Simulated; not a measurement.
```cif
data_h2w2no2
_symmetry_space_group_name_H-M 'P 1'
_symmetry_Int_Tables_number 1
_cell_length_a 2.7406
_cell_length_b 2.7406
_cell_length_c 25.7799
_cell_angle_alpha 90.000
_cell_angle_beta 90.000
_cell_angle_gamma 120.000
_cell_volume 167.69
loop_
_atom_site_label
_atom_site_type_symbol
_atom_site_fract_x
_atom_site_fract_y
_atom_site_fract_z
_atom_site_occupancy
H1 H 0.33333 0.66667 0.34911 1
O2 O 0.33333 0.66667 0.38704 1
W3 W 0.66667 0.33333 0.44436 1
N4 N 0.00000 0.00000 0.50000 1
W5 W 0.33333 0.66667 0.55564 1
O6 O 0.66667 0.33333 0.61296 1
H7 H 0.66667 0.33333 0.65089 1
_calc_subject 'W2N(OH)2 MXene monolayer in a perpendicular field'
_calc_method 'plane-wave DFT, RPBE-D3(BJ), built-in PAW (and 2 further levels or steps)'
_calc_program 'unnamed code'
_calc_settings_of_one_run 'cutoff 420 eV, 18×18×1 k-mesh, smearing width 0.02585 eV, 1 layers, stack W2N(OH)2 MXene monolayer'
_calc_cost '11 runs, 9.9 min in all on 4 threads of Arm Neoverse N1, shared host (the runs of this entry)'
_calc_notes 'The program’s warnings: xc potential rough in thin density. The main runs have no spin polarisation; a magnetic state could lie lower and would change these results. The field series itself is without spin-orbit coupling. RPBE with D3(BJ) overbinds, and the relaxed cell is some per cent too small. The MXene’s terminations sit over the metal atoms of its far layer; the site over carbon or nitrogen, which some compounds prefer, was not run.'
_calc_gap_without_field 'none'
_calc_work_function_upper_face '2.49 eV'
_calc_equivalent_conductor_thickness_atoms_held '13.5 Å'
```

[Logs are printed without paths, hosts, clocks, repeated set-up lines and the standing remarks that a program may print on its own settings, such as how far it seeks lower states.]

[Hosts, paths, dates, database ids (printed as entryN), source tags and the programs' standing remarks are cut or masked in the printed files.]

[Maps of the electrostatic potential energy from the program leave out the sawtooth potential of an applied field or a dipole correction, so their vacuum need not be flat; planar profiles and work functions include it.]
